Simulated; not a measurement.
# Simulated STM of Co(0001)-(2x1)-Ag surface alloy

What would an STM show on Co(0001)-(2x1)-Ag surface alloy at several biases?

Method: plane-wave DFT, PBE-D3(BJ), built-in PAW, in the first sound run; inputs show where later runs differ.

**1. The starting structure**

The cell holds 8 atoms: 7 Co and 1 Ag. Cell: a = 5.020 Å, b = 2.510 Å, c = 23.711 Å, α = 90.0°, β = 90.0°, γ = 60.0°. Vacuum lies along c.

Coordinates:

```cif
data_structure
_symmetry_space_group_name_H-M 'P 1'
_symmetry_Int_Tables_number 1
_cell_length_a 5.0200
_cell_length_b 2.5100
_cell_length_c 23.7108
_cell_angle_alpha 90.000
_cell_angle_beta 90.000
_cell_angle_gamma 60.000
_cell_volume 258.73
loop_
_atom_site_label
_atom_site_type_symbol
_atom_site_fract_x
_atom_site_fract_y
_atom_site_fract_z
_atom_site_occupancy
Co1 Co 0.33333 0.66667 0.35849 1
Co2 Co 0.83333 0.66667 0.35849 1
Co3 Co 0.00000 0.00000 0.44434 1
Co4 Co 0.50000 0.00000 0.44434 1
Co5 Co 0.33333 0.66667 0.53019 1
Co6 Co 0.83333 0.66667 0.53019 1
Co7 Co 0.00000 0.00000 0.61604 1
Ag8 Ag 0.50000 0.00000 0.64151 1
```

**2. Relaxing the slab**

The structure is relaxed first, because levels and dipoles at a surface follow the positions of the outer atoms.

input.yaml reads:

```yaml
crystal:
  lattice:
    - [5.02, 0.0, 0.0]
    - [1.255, 2.1737237635, 0.0]
    - [0.0, 0.0, 23.71083]
  atoms:
    - { symbol: Co, position: [0.33333333, 0.66666667, 0.3584859746], spin: 1.7 }
    - { symbol: Co, position: [0.83333333, 0.66666667, 0.3584859746], spin: 1.7 }
    - { symbol: Co, position: [0.0, 0.0, 0.444337461], spin: 1.7 }
    - { symbol: Co, position: [0.5, 0.0, 0.444337461], spin: 1.7 }
    - { symbol: Co, position: [0.33333333, 0.66666667, 0.5301889474], spin: 1.7 }
    - { symbol: Co, position: [0.83333333, 0.66666667, 0.5301889474], spin: 1.7 }
    - { symbol: Co, position: [0.0, 0.0, 0.6160404338], spin: 1.7 }
    - { symbol: Ag, position: [0.5, 0.0, 0.6415140254] }
magnetization:
  spin_polarized: true
kpoints:
  mp_grid: { grid: [7, 13, 1] }
hamiltonian:
  xc: pbe
  dispersion: d3bj
scf:
  occupations: { method: fermi_dirac, width: 0.1 }
  convergence: { dr2_threshold: 1.0e-08 }
efield:
  axis: 3
  dipole_correction: true
  ramp_position: 0.97
  ramp_width: 0.06
relax:
  f_tol: 0.015
  max_steps: 90
  constraints: [{ sites: [0, 1, 2, 3] }]
output:
  write_potential: true
  write_density: true
  volumetric_format: npy
```

Command:

```bash
dft run input.yaml --threads 4 --pin off --max-ram 6144MiB --backend cpu --events-out ev --progress --plain --runs-dir out
```

Numbers of over 12 decimals in the logs are rounded to 6 here.

What it wrote:

```text
Warning: crystal.symmetry: narrowed to the stabiliser of the k-point mesh — unitary ops 2 → 1; excluded 1 operation that carries a point of the 7×13×1 mesh (shift [0, 0, 0]) off the mesh (the run samples exactly the mesh kpoints.mp_grid names, as under crystal.symmetry.detect: false, and its converged state has the mesh's symmetry, not the crystal's; ε∞, the Born charges and the force constants of a linear response (`dielectric:` by the response, `phonons.method: dfpt`) are averaged over those of the crystal's operations that the state keeps within a tolerance, where `mesh_tensors`, `unaveraged_element` or `gamma_mean_max_change_ev_ang2` stands beside them; [rest of the remark cut]
Engine: dft, x86_64-unknown-linux-gnu
Pseudopotentials: kind: paw
Pseudopotential: Co, paw, valence charge 17, recommended cutoff 420 eV (normal), Co.paw
Pseudopotential: Ag, paw, valence charge 19, recommended cutoff 420 eV (normal), Ag.paw
Functional definition: PBE
  parameter kappa = 0.804
  parameter beta = 0.066725
  exchange = pbe_x(kappa = kappa, mu = beta*pi^2/3)
  correlation = pbe_c(beta = beta)
Crystal: 8 atoms, lattice volume = 258.735 Å³
Basis set: ecut = 420 eV, 5085 PW (Γ), exchange–correlation on 72×36×320 points (8 copies of the dense FFT grid, shifted against one another)
Bands: 90, of which v1, the nominal top of the filled ones, is band 69 counted from 1 (68 counted from 0)
Symmetry: 1 space group operations
k-points: 46 of 91 (time reversal used)
Non-local potential: Co, projectors of the file, l = 0: 3, l = 1: 2, l = 2: 3, l = 3: 1
Non-local potential: Ag, projectors of the file, l = 0: 3, l = 1: 2, l = 2: 2, l = 3: 1
PAW form: soft (Blöchl's): semilocal exchange-correlation on the pseudo side does not see the compensation charge
PAW one-centre angular grid: Co, 590 points (default); XC on 64 Gauss nodes
PAW one-centre angular grid: Ag, 590 points (default); XC on 64 Gauss nodes
Initial density: superposition of atomic densities (neutral atoms: chi_scale 0, normalization atom)
Starting moments: Σ|m| = 11.9 μB on 7 of 8 sites
Initial wavefunctions: pseudopotential atomic-orbital guess
Functional: x = pbe(κ = 0.804, μ = 0.219515), c = pbe(β = 0.066725)
SCF iter   1: F=—  HF=-43469.604091 eV  |F-HF|=—  |Δ(HF+E_count)|=         —  Δρ=4.79e-2 (↑2.49e-2 ↓4.79e-2)  dr2=4.91e1  dr2_m=1.20e0  M=12.111 μB ∫|m|=12.485 μB  β_m=1.00  ethr=3.10e-3  p=0.000 e·Å  D=2.15e-7 V/Å  ΔV_dip=-0.00 eV  dr2_dipole=1.04e1  V_vac-E_F(+/−)=6.95/6.95 eV  ⟨swp⟩=10.0  Hψ=41564  notcnv=0  defer=213
Mixer restart at iter 1: flushing history
efield: sawtooth ramp at fractional position 0.9700 (set: `efield.ramp_position`, or a place that a band, a saddle search or an elastic batch's reference lends), width 0.0600; the density the first Hamiltonian is built on has a dipole p = 0.000 e·Å; the dipole correction subtracts the counter field D = 2.15e-7 V/Å, which shifts the + side's vacuum level by -0.00 eV against the − side's; the planar-averaged density in the ramp window peaks in size at 1.5e-5 e/Å³
preconditioner: auto → LDOS  [metal: Δε(μ)=0.003 eV  Ē_g=6.965 eV  σ=0.100 eV  W_gap=0.01  n_scr=48 (ndim 8)  ℏωp=19.9 eV  f_vac=0.579  D(μ)=10.32/eV (n_scr^D=68)]
spin=Collinear: LDOS preconditioning applied to the charge; magnetization (m = ρ↑ − ρ↓) channel mixes plain (no charge-response kernel on spin).
SCF iter   2: F=—  HF=-43468.187730 eV  |F-HF|=—  |Δ(HF+E_count)|=    1.42e0  Δρ=2.18e-2 (↑2.18e-2 ↓1.43e-2)  dr2=1.41e1  dr2_m=1.08e-1  M=12.034 μB ∫|m|=12.900 μB  β_m=0.35  ethr=3.10e-3  p=0.004 e·Å  D=3.10e-3 V/Å  ΔV_dip=-0.07 eV  dr2_dipole=3.51e0  V_vac-E_F(+/−)=6.11/6.19 eV  ⟨swp⟩=2.6  Hψ=14298  notcnv=0  defer=473
density mixer auto → msr1: a metal under ldos (density of states about μ 2.92 of a free-electron gas's, 48 screened modes)
SCF iter   3: F=—  HF=-43471.051808 eV  |F-HF|=—  |Δ(HF+E_count)|=    2.86e0  Δρ=1.04e-2 (↑1.04e-2 ↓6.67e-3)  dr2=3.14e0  dr2_m=6.24e-2  M=11.937 μB ∫|m|=13.105 μB  β_m=0.40  ethr=3.10e-3  p=0.005 e·Å  D=3.36e-3 V/Å  ΔV_dip=-0.08 eV  dr2_dipole=9.14e-1  V_vac-E_F(+/−)=5.45/5.53 eV  ⟨swp⟩=2.8  Hψ=13441  notcnv=0  defer=488
SCF iter   4: F=—  HF=-43472.392635 eV  |F-HF|=—  |Δ(HF+E_count)|=    1.34e0  Δρ=8.53e-3 (↑6.27e-3 ↓8.53e-3)  dr2=4.05e-1  dr2_m=8.94e-2  M=11.901 μB ∫|m|=13.234 μB  β_m=0.60  ethr=2.27e-3  p=0.009 e·Å  D=6.42e-3 V/Å  ΔV_dip=-0.15 eV  dr2_dipole=9.06e-2  V_vac-E_F(+/−)=4.98/5.13 eV  ⟨swp⟩=2.2  Hψ=9991  notcnv=0  defer=526
SCF iter   5: F=—  HF=-43472.808567 eV  |F-HF|=—  |Δ(HF+E_count)|=   4.16e-1  Δρ=2.34e-3 (↑1.93e-3 ↓2.34e-3)  dr2=6.03e-2  dr2_m=2.54e-3  M=11.890 μB ∫|m|=13.210 μB  β_m=0.63  ethr=2.94e-4  p=0.008 e·Å  D=5.62e-3 V/Å  ΔV_dip=-0.13 eV  dr2_dipole=1.16e-2  V_vac-E_F(+/−)=4.84/4.98 eV  ⟨swp⟩=2.8  Hψ=15792  notcnv=0  defer=546
SCF iter   6: F=—  HF=-43472.807102 eV  |F-HF|=—  |Δ(HF+E_count)|=         —  Δρ=1.54e-3 (↑1.54e-3 ↓1.26e-3)  dr2=2.08e-2  dr2_m=3.68e-3  M=11.879 μB ∫|m|=13.167 μB  β_m=0.63  ethr=4.37e-5  p=0.009 e·Å  D=6.37e-3 V/Å  ΔV_dip=-0.15 eV  dr2_dipole=9.72e-3  V_vac-E_F(+/−)=4.88/5.04 eV  ⟨swp⟩=2.4  Hψ=14189  notcnv=0  defer=541
SCF iter   7: F=—  HF=-43472.805198 eV  |F-HF|=—  |Δ(HF+E_count)|=   1.90e-3  Δρ=6.34e-4 (↑4.80e-4 ↓6.34e-4)  dr2=1.39e-3  dr2_m=3.67e-4  M=11.878 μB ∫|m|=13.159 μB  β_m=0.67  ethr=1.51e-5  p=0.005 e·Å  D=3.73e-3 V/Å  ΔV_dip=-0.09 eV  dr2_dipole=2.20e-5  V_vac-E_F(+/−)=4.92/5.01 eV  ⟨swp⟩=2.1  Hψ=11261  notcnv=0  defer=541
SCF iter   8: F=—  HF=-43472.806391 eV  |F-HF|=—  |Δ(HF+E_count)|=   1.19e-3  Δρ=5.18e-4 (↑5.18e-4 ↓1.95e-4)  dr2=1.84e-3  dr2_m=1.46e-4  M=11.873 μB ∫|m|=13.156 μB  β_m=0.67  ethr=1.00e-6  p=0.006 e·Å  D=4.04e-3 V/Å  ΔV_dip=-0.10 eV  dr2_dipole=6.71e-4  V_vac-E_F(+/−)=4.91/5.00 eV  ⟨swp⟩=2.8  Hψ=16373  notcnv=0  defer=541
SCF iter   9: F=—  HF=-43472.806293 eV  |F-HF|=—  |Δ(HF+E_count)|=   9.76e-5  Δρ=1.53e-4 (↑1.32e-4 ↓1.53e-4)  dr2=1.51e-4  dr2_m=9.45e-6  M=11.869 μB ∫|m|=13.154 μB  β_m=0.57  ethr=1.00e-6  p=0.005 e·Å  D=3.53e-3 V/Å  ΔV_dip=-0.08 eV  dr2_dipole=2.62e-5  V_vac-E_F(+/−)=4.91/4.99 eV  ⟨swp⟩=2.2  Hψ=13063  notcnv=0  defer=541
SCF iter  10: F=—  HF=-43472.806277 eV  |F-HF|=—  |Δ(HF+E_count)|=   1.58e-5  Δρ=5.05e-5 (↑3.21e-5 ↓5.05e-5)  dr2=7.46e-6  dr2_m=2.28e-6  M=11.868 μB ∫|m|=13.154 μB  β_m=0.68  ethr=1.09e-7  p=0.005 e·Å  D=3.33e-3 V/Å  ΔV_dip=-0.08 eV  dr2_dipole=2.03e-8  V_vac-E_F(+/−)=4.91/4.99 eV  ⟨swp⟩=2.5  Hψ=13010  notcnv=0  defer=541
[...]
preconditioner: auto → LDOS  [metal: Δε(μ)=0.009 eV  Ē_g=7.137 eV  σ=0.100 eV  W_gap=0.02  n_scr=30 (ndim 8)  ℏωp=19.9 eV  f_vac=0.597  D(μ)=8.35/eV (n_scr^D=48)]
spin=Collinear: LDOS preconditioning applied to the charge; magnetization (m = ρ↑ − ρ↓) channel mixes plain (no charge-response kernel on spin).
SCF iter   2: F=—  HF=-43472.938405 eV  |F-HF|=—  |Δ(HF+E_count)|=   9.22e-5  Δρ=6.10e-5 (↑5.60e-5 ↓6.10e-5)  dr2=1.64e-5  dr2_m=2.27e-7  M=11.741 μB ∫|m|=12.986 μB  β_m=0.32  ethr=9.50e-8  p=0.008 e·Å  D=5.53e-3 V/Å  ΔV_dip=-0.13 eV  dr2_dipole=1.50e-7  V_vac-E_F(+/−)=4.85/4.98 eV  ⟨swp⟩=2.1  Hψ=12583  notcnv=0  defer=560
density mixer auto → msr1: a metal under ldos (density of states about μ 2.57 of a free-electron gas's, 48 screened modes)
SCF iter   3: F=—  HF=-43472.938404 eV  |F-HF|=—  |Δ(HF+E_count)|=   9.02e-7  Δρ=4.37e-5 (↑4.37e-5 ↓3.43e-5)  dr2=4.38e-6  dr2_m=7.24e-7  M=11.741 μB ∫|m|=12.986 μB  β_m=0.54  ethr=1.19e-8  p=0.008 e·Å  D=5.53e-3 V/Å  ΔV_dip=-0.13 eV  dr2_dipole=4.22e-8  V_vac-E_F(+/−)=4.85/4.98 eV  ⟨swp⟩=2.1  Hψ=11739  notcnv=0  defer=560
SCF iter   4: F=—  HF=-43472.938406 eV  |F-HF|=—  |Δ(HF+E_count)|=   1.98e-6  Δρ=1.49e-5 (↑1.49e-5 ↓1.34e-5)  dr2=6.40e-7  dr2_m=1.58e-7  M=11.741 μB ∫|m|=12.986 μB  β_m=0.66  ethr=3.17e-9  p=0.008 e·Å  D=5.50e-3 V/Å  ΔV_dip=-0.13 eV  dr2_dipole=6.80e-10  V_vac-E_F(+/−)=4.85/4.98 eV  ⟨swp⟩=2.0  Hψ=11752  notcnv=0  defer=560
SCF iter   5: F=—  HF=-43472.938406 eV  |F-HF|=—  |Δ(HF+E_count)|=   6.90e-7  Δρ=8.98e-6 (↑8.98e-6 ↓7.42e-6)  dr2=4.51e-7  dr2_m=8.02e-8  M=11.741 μB ∫|m|=12.986 μB  β_m=0.65  ethr=4.64e-10  p=0.008 e·Å  D=5.48e-3 V/Å  ΔV_dip=-0.13 eV  dr2_dipole=6.95e-8  V_vac-E_F(+/−)=4.85/4.98 eV  ⟨swp⟩=2.3  Hψ=15517  notcnv=0  defer=560
SCF iter   6: F=—  HF=-43472.938407 eV  |F-HF|=—  |Δ(HF+E_count)|=   1.59e-7  Δρ=3.88e-6 (↑3.52e-6 ↓3.88e-6)  dr2=8.52e-8  dr2_m=1.90e-8  M=11.741 μB ∫|m|=12.986 μB  β_m=0.67  ethr=3.27e-10  p=0.008 e·Å  D=5.48e-3 V/Å  ΔV_dip=-0.13 eV  dr2_dipole=9.53e-9  V_vac-E_F(+/−)=4.85/4.98 eV  ⟨swp⟩=3.1  Hψ=16398  notcnv=0  defer=560
SCF iter   7: F=—  HF=-43472.938407 eV  |F-HF|=—  |Δ(HF+E_count)|=   4.40e-8  Δρ=1.96e-6 (↑1.96e-6 ↓1.20e-6)  dr2=1.31e-8  dr2_m=2.91e-9  M=11.741 μB ∫|m|=12.986 μB  β_m=0.66  ethr=6.17e-11  p=0.008 e·Å  D=5.48e-3 V/Å  ΔV_dip=-0.13 eV  dr2_dipole=8.19e-10  V_vac-E_F(+/−)=4.85/4.98 eV  ⟨swp⟩=2.2  Hψ=12472  notcnv=0  defer=560
SCF iter   8: F=—  HF=-43472.938407 eV  |F-HF|=—  |Δ(HF+E_count)|=   3.95e-9  Δρ=1.37e-6 (↑9.12e-7 ↓1.37e-6)  dr2=1.25e-8  dr2_m=3.98e-10  M=11.741 μB ∫|m|=12.986 μB  β_m=0.59  ethr=9.53e-12  p=0.008 e·Å  D=5.48e-3 V/Å  ΔV_dip=-0.13 eV  dr2_dipole=1.28e-9  V_vac-E_F(+/−)=4.85/4.98 eV  ⟨swp⟩=2.3  Hψ=13519  notcnv=0  defer=560
SCF iter   9: F=-43472.938407 eV  HF=-43472.938407 eV  |F-HF|=2.02e-9  |Δ(HF+E_count)|=  8.59e-10  Δρ=9.91e-7 (↑4.08e-7 ↓9.91e-7)  dr2=4.84e-9  dr2_m=2.64e-10  M=11.741 μB ∫|m|=12.986 μB  ethr=7.25e-12  p=0.008 e·Å  D=5.48e-3 V/Å  ΔV_dip=-0.13 eV  dr2_dipole=2.53e-10  V_vac-E_F(+/−)=4.85/4.98 eV  ⟨swp⟩=7.0  Hψ=48995  notcnv=0
SCF 5 converged in 9 iterations: F = -43472.938407 eV  dr2 = 4.84e-9
relax step   5: F+E_penalty+E_count = -43472.93840660 eV  Δ(F+E_penalty+E_count) = -5.851e-5 eV  max|allowed force component| = 6.757e-3 eV/Å  Δτ_max = 0.0043 Å  (9 SCF iters, accepted)
NSCF: frozen V_eff on 46 k-points
the band table was solved once a step of the walk had ended and its energy, with any forces and stress, was formed, with the checks that follow a solve (44584 applications of the Hamiltonian). They found nothing against the state; the energy, forces and stress were not computed again (output.eigenvalues in the input reference)
WARN: The output density's exchange-correlation potential varies sharply where the density is thin. Do not read a vacuum level from v_tot or v_xc, or from such a field of the output density. On a cell that repeats whose density bears no net charge and no dipole along the vacuum's axis use v_es (v_loc + v_h of the components); under efield.dipole_correction with no amplitude use v_es + v_field, which holds any externa [...]
SCF converged after 9 iterations
Magnetization: 11.7406 μB (74.8703 up, 63.1297 down)
Absolute magnetization: 12.9904 μB (∫|ρ↑−ρ↓|, with the PAW one-centre terms)
Spin contamination: 0.2809 ħ² per cell (⟨S²⟩ above its minimum at these occupations)
Per-site moments (μB) at R_I (Å): [(1.808902, 1.030734), (1.810430, 1.030734), (1.737251, 1.006549), (1.711227, 1.002907), (1.722800, 0.980479), (1.677936, 0.980480), (1.735658, 0.980479), (0.031722, 1.035375)]
Free energy (F): -43472.938407 eV
Harris-Foulkes:  -43472.938407 eV  (|F-HF|=2.02e-9)
Internal energy: -43472.662789 eV  (E = F + TS)
E sigma→0 (E₀):  -43472.800598 eV
Entropy (-TS):   -0.275618 eV (-34.452 meV/atom)
Fermi energy:    3.574797 eV
Dipole field:    D = 0.005459 V/Å  (p = 0.007806 e·Å, saw-weighted, corrected)
Work function:   Φ+ = 4.8546 eV   Φ− = 4.9840 eV
Levels:          The Fermi level and band energies are counted from a zero that moves with the ramp; work functions are not
--- Per-component energies (eV) ---
  E_band       = -4001.059907
  E_kinetic    = 3697.646185
  E_local      = -292224.270733  (includes V_loc(G=0)·N_el)
  E_nonlocal   = 3269.230195
  E_hartree    = 143381.870183
  E_xc         = -1293.072364
  E_vxc        = -1664.513750  (∫ρ·V_xc dr)
  E_paw        = -14514.771574  (= ΣΔE_a)
  E_vpaw       = -3843.080069  (= ΣTr[D̂ρ^β])
  E_aug_tail   = 0.000858  (compensation charges beyond the density's cutoff)
  E_efield     = 0.000021  (sawtooth field / dipole correction)
  E_vefield    = 0.186066  (∫n·V_field dr)
  E_ewald      = 114213.291947
  E_disp       = -2.587507  (pairwise vdW)
  E_smearing   = -0.275618  (= −TS)
  E_closure    = -0.000000  (closes the sum)
  Σ components = -43472.938407   (vs F -43472.938407, Δ=0.00e0)
--- Forces (eV/Å), atoms counted from 1 ---
  atom   1  Co     0.00982808    -0.00641266     0.52001821
  atom   2  Co     0.00258764    -0.00258531     0.45068263
  atom   3  Co     0.11974864    -0.06845964    -0.38743371
  atom   4  Co    -0.13176835     0.07721221    -0.58616624
  atom   5  Co     0.00149446    -0.00083836     0.00053640
  atom   6  Co    -0.00230192     0.00130376     0.00004684
  atom   7  Co     0.00675695    -0.00389855     0.00189268
  atom   8  Ag    -0.00634469     0.00367784     0.00044383
  max |Σ_I F_I| component: 2.06e-5 eV/Å
--- Band table (eV; the first three rows and the last of 92) ---
  k-point 0 ↑: bands = [... 65 lower, 2.2469, 2.2499, 2.4070, 2.4381, 2.5860, 2.6338, 2.6670, 2.7919, ... 17 higher]
  k-point 1 ↑: bands = [... 65 lower, 2.0994, 2.2251, 2.2856, 2.3933, 2.4813, 2.5990, 2.6531, 2.6553, ... 17 higher]
  k-point 2 ↑: bands = [... 65 lower, 1.8959, 1.9582, 2.1132, 2.2860, 2.3280, 2.4847, 2.5925, 2.6810, ... 17 higher]
  k-point 45 ↓: bands = [... 65 lower, 3.6813, 3.7106, 3.8118, 3.9684, 4.0575, 4.0810, 4.1961, 4.2853, ... 17 higher]
--- Relaxed structure (5 steps of the walk, 5 accepted, 0 SCFs on fresh bases) ---
  F+E_penalty+E_count = -43472.93840660 eV   max|allowed force component| = 6.757e-3 eV/Å
  atoms:
    - { symbol: Co, position: [0.33333333, 0.66666667, 0.358486] }
    - { symbol: Co, position: [0.833333, 0.66666667, 0.358486] }
    - { symbol: Co, position: [0.0, 0.0, 0.444337] }
    - { symbol: Co, position: [0.500000, 0.0, 0.444337] }
    - { symbol: Co, position: [0.342509, 0.656828, 0.528307] }
    - { symbol: Co, position: [0.830812, 0.668451, 0.527013] }
    - { symbol: Co, position: [-0.00056957, 0.000201834, 0.606361] }
    - { symbol: Ag, position: [0.499599, -2.194331256334211e-5, 0.632539] }
```

Elapsed: 4.2 min, on 4 threads of Intel Xeon Platinum 8488C (Sapphire Rapids), shared host; peak memory 1.9 GiB.

Step by step:

| step | energy less that of the first step (eV) | largest force component (eV/Å) |
| --- | --- | --- |
| 1 | 0.0000 | 0.9077 |
| 2 | -0.1015 | 0.5035 |
| 3 | -0.1295 | 0.1020 |
| 4 | -0.1321 | 0.0204 |
| 5 | -0.1321 | 0.0068 |

The atoms that moved most (Å):

| atom | dx | dy | dz | length |
| --- | --- | --- | --- | --- |
| Co7 | -0.003 | 0.000 | -0.230 | 0.230 |
| Ag8 | -0.002 | 0.000 | -0.213 | 0.213 |
| Co6 | -0.010 | 0.004 | -0.075 | 0.076 |
| Co5 | 0.034 | -0.021 | -0.045 | 0.060 |

This step gave:

| Quantity | Value |
| --- | --- |
| energy at zero smearing | -43472.8006 eV |
| total moment | 11.74 μB |
| site moments | 1.809, 1.810, 1.737, 1.711, 1.723, 1.678, 1.736, 0.03172 μB |
| work function, upper face | 4.855 eV |
| work function, lower face | 4.984 eV |
| dipole along the normal | 0.007806 e·Å |
| step between the vacuum levels | -0.1294 eV |

Site moment by atom:

| atom | site moment (μB) |
| --- | --- |
| Co1 | 1.81 |
| Co2 | 1.81 |
| Co3 | 1.74 |
| Co4 | 1.71 |
| Co5 | 1.72 |
| Co6 | 1.68 |
| Co7 | 1.74 |
| Ag8 | 0.03 |

The relaxation took 5 steps and lowered the energy by 0.13 eV; the largest force on the free atoms ends at 0.0068 eV/Å.

The work function of the upper face is 4.85 eV.

(Continued in part 2 of 3.)

[Logs are printed without paths, hosts, clocks, repeated set-up lines and the standing remarks that a program may print on its own settings, such as how far it seeks lower states.]

[Hosts, paths, dates, database ids (printed as entryN), source tags and the programs' standing remarks are cut or masked in the printed files.]
